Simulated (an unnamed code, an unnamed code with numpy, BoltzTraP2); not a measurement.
# Strain and the band edges of TlCuI2 (invented, alpha-NaFeO2 type), part 2 of 2

Aim: how do the band edges of TlCuI2 (invented, alpha-NaFeO2 type) move and split under small strains? The cell was relaxed beforehand at this level; its volume lies 21.1 % under that of the starting entry.

unnamed code; DFT PBEsol, scalar-relativistic, plane waves, PAW.

So far. Step 5 (Strained cell: uniform, -0.5 %): The pressure is 0.56 GPa.

### 9. Strained cell: along z, -0.5 %

The opposite sign, so that central differences cancel the even orders.

The cell differs from the one that the last finished run ended in (a 8.286 → 8.210 Å, b 8.286 → 8.210 Å, c 8.286 → 8.210 Å, α 28.9 → 29.2°, β 28.9 → 29.2°, γ 28.9 → 29.2°).

Contents of input.yaml:

```yaml
crystal:
  lattice:
    - [2.069116213, 1.1946048025, 7.8550313594]
    - [-2.069116213, 1.1946048025, 7.8550313594]
    - [0.0, -2.3892096051, 7.8550313594]
  atoms:
    - { symbol: Cu, position: [1.0, 0.0, 0.0] }
    - { symbol: Tl, position: [0.5, 0.5, 0.5] }
    - { symbol: I, position: [0.2699624225, 0.2699624225, 0.2699624225] }
    - { symbol: I, position: [0.7300375775, 0.7300375775, 0.7300375775] }
kpoints:
  mp_grid: { grid: [6, 6, 6] }
hamiltonian:
  xc: pbesol
scf:
  occupations: { method: gaussian, width: 0.01 }
  n_extra_bands: 7
output:
  forces: true
  stress: true
  eigenvalues: true
  eigenstates:
    kpoints:
      - [0.0, 0.5, 0.5]
      - [0.5, 0.0, 0.5]
      - [0.5, 0.5, 0.0]
      - [0.0, 0.0, 0.5]
      - [0.0, 0.5, 0.0]
      - [0.5, 0.0, 0.0]
      - [-0.403247662, -0.403247662, 0.484109284]
      - [-0.403247662, 0.484109284, -0.403247662]
      - [0.484109284, -0.403247662, -0.403247662]
  write_potential: true
  volumetric_format: npy
relax:
  adjacent_minimum: "off"
  f_tol: 0.002
  max_steps: 30
```

On the command line:

```bash
$ dft run input.yaml --threads 2 --pin off --max-ram 5120MiB --backend cpu --events-out ev --progress --plain --runs-dir out
```

Numbers of over 12 decimals in the logs are rounded to 6 here.

The log of the run:

```text
[...]
Crystal: 4 atoms, lattice volume = 116.495 Å³
Basis set: ecut = 420 eV, 2253 PW (Γ), FFT grids on a1−a2, a2, −a2+a3, exchange–correlation on 60×120×60 points (8 copies of the dense FFT grid, shifted against one another)
Bands: 40, of which v1, the nominal top of the filled ones, is band 33 counted from 1 (32 counted from 0)
Symmetry: 12 space group operations
[...]
--- Relaxed structure (3 steps of the walk, 3 accepted, 0 SCFs on fresh bases) ---
  F+E_penalty+E_count = -32749.89813398 eV   max|allowed force component| = 3.081e-5 eV/Å
  atoms:
    - { symbol: Cu, position: [1.0, 0.0, 5.551115123125783e-17] }
    - { symbol: Tl, position: [0.5, 0.5, 0.500000] }
    - { symbol: I, position: [0.269866, 0.269866, 0.269866] }
    - { symbol: I, position: [0.730134, 0.730134, 0.730134] }
[key lines of the parts left out:]
SCF converged after 5 iterations
Free energy (F): -32749.898134 eV
Fermi energy:    9.129973 eV
P = ⅓ Tr σ = 0.2171 GPa (2.171 kbar)
```

It took 12 s on 2 threads of Intel Xeon 6975P-C (Granite Rapids), shared host; peak memory 0.5 GiB.

From the run's Fermi level; bands 1 to 33 are filled. Levels at the listed points:

```tsv
k1	k2	k3	band 31 (eV)	band 32 (eV)	band 33 (eV)	band 34 (eV)	band 35 (eV)	band 36 (eV)
0	0.5	0.5	-1.733	-0.6883	-0.5214	0.3779	2.639	2.653
0.5	0	0.5	-1.733	-0.6883	-0.5214	0.3779	2.639	2.653
0.5	0.5	0	-1.733	-0.6883	-0.5214	0.3779	2.639	2.653
0	0	0.5	-1.738	-1.27	-0.7514	0.7367	1.873	3.857
0	0.5	0	-1.738	-1.27	-0.7514	0.7367	1.873	3.857
0.5	0	0	-1.738	-1.27	-0.7514	0.7367	1.873	3.857
-0.4032	-0.4032	0.4841	-1.227	-0.4892	-0.3454	2.221	3.499	3.743
-0.4032	0.4841	-0.4032	-1.227	-0.4892	-0.3454	2.221	3.499	3.743
0.4841	-0.4032	-0.4032	-1.227	-0.4892	-0.3454	2.221	3.499	3.743
```

### 10. Deformation potentials

Levels of different cells share no zero. Differences between bands need none; single edges are taken against a deep semicore band.

This step: DFT PBEsol, scalar-relativistic, plane waves, PAW (unnamed code with numpy post-processing).

This step gave:

```yaml
modulus_for_uniform_scaling_voigt: 34.6 GPa
conduction_volume_potential: -2.35 eV, from the deepest semicore band
valence_volume_potential: -4.239 eV, from the deepest semicore band
longitudinal_constants: 37.2, 37.2, 59.6 GPa, along x, y and z of the run's Cartesian frame, ions relaxed
effective_acoustic_potentials: 5.33, 4.55 eV, electrons and holes, as the scattering model takes them: the volume part, with a shear part where a uniaxial potential or b and d were obtained; below cubic symmetry the r.m.s. over the strain directions that were run, each counted once
bulk_modulus: 33.5 GPa
volume_deformation_potential_of_the_gap: 1.889 eV, dE_gap/dlnV
pressure_coefficient_of_the_gap: -90.8 meV/GPa
```

Central differences at +-0.005; hydro per unit volume strain; mean over a degenerate set; potential at the nuclei: smooth potential under a Gaussian of 0.2 Å, mean over atoms; neither reference gives absolute potentials. Deformation, by row:

```tsv
strain	band	point	kx (Å⁻¹)	ky (Å⁻¹)	kz (Å⁻¹)	dE/d(strain), from the electrostatic potential at the nuclei (eV)	the same from the deepest semicore band (eV)	lowest branch less the mean (eV)	highest branch less the mean (eV)
hydro	conduction	F	0.759	0.438	-0.265	-	-2.35	-	-
hydro	conduction	L	0	0.877	-0.133	-	-2.032	-	-
hydro	valence	(0.4,0.4,0.52)	0	0.197	-0.351	-	-4.239	-	-
xx	conduction	F	0.759	0.438	-0.265	-	0.893	-	-
xx	conduction	F	0	-0.877	-0.265	-	-1.211	-	-
xx	conduction	L	0	0.877	-0.133	-	-5.827	-	-
xx	conduction	L	0.759	-0.438	-0.133	-	-0.244	-	-
xx	valence	(0.4,0.4,0.52)	0	0.197	-0.351	-	-1.726	-	-
xx	valence	(0.4,0.4,0.52)	0.171	-0.099	-0.351	-	-4.943	-	-
zz	conduction	F	0.759	0.438	-0.265	-	-7.466	-	-
zz	conduction	L	0	0.877	-0.133	-	-1.742	-	-
zz	valence	(0.4,0.4,0.52)	0	0.197	-0.351	-	-4.908	-	-
```

One per cent more volume, by uniform scaling, moves the gap of 0.71 eV by +19 meV.

### 11. What came out

- modulus for uniform scaling (Voigt): 34.6 GPa
- conduction volume potential: -2.35 eV, from the deepest semicore band
- valence volume potential: -4.239 eV, from the deepest semicore band
- longitudinal constants: 37.2, 37.2, 59.6 GPa, along x, y and z of the run's Cartesian frame, ions relaxed
- effective acoustic potentials: 5.33, 4.55 eV, electrons and holes, as the scattering model takes them: the volume part, with a shear part where a uniaxial potential or b and d were obtained; below cubic symmetry the r.m.s. over the strain directions that were run, each counted once
- bulk modulus: 33.5 GPa
- volume deformation potential of the gap: 1.889 eV, dE_gap/dlnV
- pressure coefficient of the gap: -90.8 meV/GPa

In words: The gap changes by 1.89 eV per unit of uniform volume strain, and by -91 meV per GPa of hydrostatic pressure. Uniform shrinking of the cell narrows the gap. Pressure strains the axes unevenly, so the pressure coefficient follows from the strain along each axis and is not the volume potential over the bulk modulus. Differences between bands need no reference. Shifts of a single edge depend on the reference, and the one used here is not absolute. Spin–orbit coupling is left out, which can shift and split bands of the heavier elements. The structure was built on a prototype and is not known to exist; its stability against other structures was not tested. A zone-centre mode is imaginary: this structure is unstable and would distort. Below cubic symmetry pressure strains the axes unequally, so the pressure coefficient is built from the potentials along the axes and differs from −a/B.

[Launcher and loader lines and one remark on files are left out of these logs.]

[Logs are printed without paths, hosts, clocks, repeated set-up lines and the standing remarks that a program may print on its own settings, such as how far it seeks lower states.]

[Hosts, paths, dates, database ids (printed as entryN), source tags and the programs' standing remarks are cut or masked in the printed files.]
